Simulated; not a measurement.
# free-standing triangular Ni monolayer, spacing 2.629 A: exchange against strain, a fit and a prediction

One exchange coupling of free-standing triangular Ni monolayer, spacing 2.629 A was computed for several values of in-plane strain. Fit a simple law to all rows but one, and predict the row left out.

Main program and level: unnamed code; PBE; plane-wave spin-polarised DFT, collinear, PAW, exchange couplings from one run's states; PAW set soft_1.

### 1. The starting structure

The cell holds 1 atom: 1 Ni. Its edges and angles: a = 2.629 Å, b = 2.629 Å, c = 14.000 Å, α = 90.0°, β = 90.0°, γ = 120.0°. model lattice. Vacuum lies along c.

### 2. The reference run

input.yaml reads:

```yaml
crystal:
  lattice:
    - [2.629, 0.0, 0.0]
    - [-1.3145, 2.276781, 0.0]
    - [0.0, 0.0, 14.0]
  atoms:
    - { symbol: Ni, position: [0.0, 0.0, 0.5], spin: 1.0 }
magnetization:
  spin_polarized: true
kpoints:
  mp_grid: { grid: [14, 14, 1] }
  band_path:
    path:
      - [0.0, 0.0, 0.0]
      - [0.4999999824, 2.34e-08, 0.0]
      - [0.3333333216, 0.3333333685, 0.0]
      - [0.0, 0.0, 0.0]
    npoints: 11
hamiltonian:
  xc: pbe
  pseudopotentials: { kind: paw, paw: { folder: soft_1 } }
scf:
  occupations: { method: fermi_dirac, width: 0.15 }
  lower_state_search: "off"
output:
  write_bands: true
  eigenstates:
    nscf_kmesh: { grid: [22, 22, 1] }
    top_band: c18
    exchange_couplings: { magnetic: [{ species: Ni }] }
checkpoint:
  read: ground.run
```

On the command line:

```sh
dft run input.yaml --threads 4 --pin off --max-ram 8192MiB --backend cpu --events-out ev --progress --plain --runs-dir out
```

Numbers of over 12 decimals in the logs are rounded to 6 here.

The program printed:

```text
Engine: dft, aarch64-unknown-linux-gnu
Pseudopotentials: kind: paw
Pseudopotential: Ni, paw, valence charge 18, recommended cutoff 420 eV (normal), soft_1/Ni.paw
Functional definition: PBE
  parameter kappa = 0.804
  parameter beta = 0.066725
  exchange = pbe_x(kappa = kappa, mu = beta*pi^2/3)
  correlation = pbe_c(beta = beta)
Crystal: 1 atoms, lattice volume = 83.799 Å³
[...]
k-point 0 ↑: bands = [... 5 lower, -3.8610, -3.8610, -3.6831, -2.9969, -2.9969, -0.8685, 2.6565, 3.7287, ... 1 higher]
  k-point 1 ↑: bands = [... 5 lower, -3.8987, -3.8054, -3.6489, -3.1238, -3.0078, -0.6236, 2.7993, 3.8842, ... 1 higher]
  k-point 2 ↑: bands = [... 5 lower, -3.9892, -3.6467, -3.5522, -3.3979, -3.0380, 0.0105, 3.2286, 4.3478, ... 1 higher]
  k-point 23 ↓: bands = [... 5 lower, -3.1216, -2.9297, -2.6837, -2.2539, 3.3547, 4.3877, 6.0925, 8.0097, ... 1 higher]
[key lines of the parts left out:]
SCF converged after 3 iterations
Magnetization: 0.9054 μB (9.4527 up, 8.5473 down)
Free energy (F): -5838.278010 eV
Fermi energy:    -2.091859 eV
```

Wall time 33 s (4 threads of Arm Neoverse V1, shared host); peak memory 0.92 GiB.

The state is ferromagnetic, the couplings are taken by the formula for constrained moments, and E = −Σ J_ij e_i·e_j over ordered pairs of unit vectors. The series follows the Ni–Ni pairs at 2.63 Å that are the strongest in this run. The other runs scale the plane of the sheet and the atoms with it by 1 + ε, without relaxing, and converge the same order anew.

### 3. The series

| strain ε (%) | J (meV) | mean-field temperature (K) | largest moment (μB) | cheapest rotation on the mesh | gap |
| --- | --- | --- | --- | --- | --- |
| -4 | 11.66 | 602 | 0.94 | not negative | none |
| -2 | 10.84 | 555 | 0.95 | not negative | none |
| -1 | 10.42 | 531 | 0.95 | not negative | none |
| 0 | 10.01 | 508 | 0.95 | not negative | none |
| +1 | ? | ? | ? | ? | ? |
| +2 | 9.219 | 463 | 0.96 | not negative | none |
| +4 | 8.456 | 420 | 0.97 | not negative | none |

The cheapest rotation is the lowest energy of a small turn of the moments; a negative one marks a state that is not the lowest by its couplings. Wanted: J at strain ε = +1 %.

### 4. The fit

J is a net of several terms, and no law is assured; as a first guess try a power of the distance, |J| ∝ d^(−n), a straight line of ln|J| against ln(1 + ε): ln|J| = a + b ln(1 + ε), with n = −b.

| x = ln(1 + ε) | y = ln\|J\| | x − x̄ | y − ȳ | fit |
| --- | --- | --- | --- | --- |
| -0.04082 | 2.456 | -0.0388 | 0.149 | 2.464 |
| -0.02020 | 2.383 | -0.0182 | 0.0761 | 2.380 |
| -0.01005 | 2.344 | -0.00804 | 0.0366 | 2.340 |
| 0 | 2.304 | 0.00201 | -0.00356 | 2.299 |
| 0.01980 | 2.221 | 0.0218 | -0.0859 | 2.219 |
| 0.03922 | 2.135 | 0.0412 | -0.172 | 2.141 |

With x̄ = -0.002009 and ȳ = 2.307, least squares gives b = Σ(x − x̄)(y − ȳ)/Σ(x − x̄)² = -4.029 and a = ȳ − b x̄ = 2.299. At x = 0.009950 the line gives y = 2.259, so J = 9.57 meV.

### 5. What came out

```
J predicted by the fit                     : 9.57 meV
J of the withheld run                      : 9.61 meV
mean-field temperature of the withheld run : 485 K
largest moment of the withheld run         : 0.958 μB
its cheapest rotation and gap              : not negative, none
```

In words: The fit predicts 9.57 meV, and the withheld run gave 9.61 meV: a miss of under 1 %. The line holds the rows used within 1 % of J. The mean exponent is n = 4.0; between neighbouring rows it runs from 3.5 to 4.4. In 7 of the 7 runs the program gave no Tyablikov temperature (low dimensional).

To bear in mind: Computed site moments are counted inside spheres whose size follows the cell. Atoms were strained with the cell and not relaxed. Temperatures are mean-field values for classical spins, which lie above the model's own transition. Against total energies, these couplings put the other orders at 87 meV («antiferro q=(0,1/2,0) +−», self-consistent 65) a magnetic atom above «ferro +» (free energies at a smearing of 0.15 eV; pairs out to 5.3 Å, the last 1 Å of which moves the sums by up to 6.6 meV; q in fractions of the reciprocal vectors of the smallest cell). The program's own search for lower states was off in the run that this rests on.

[Logs and program files are shortened in this print: banners, set-up blocks, solver, clock and traceback lines can be left out without a mark of their own.]

[Logs are printed without paths, hosts, clocks, repeated set-up lines and the standing remarks that a program may print on its own settings, such as how far it seeks lower states.]

[Hosts, paths, dates, database ids (printed as entryN), source tags and the programs' standing remarks are cut or masked in the printed files.]

[Where a cell is said to come from a database of computed structures, the database is the Materials Project.]
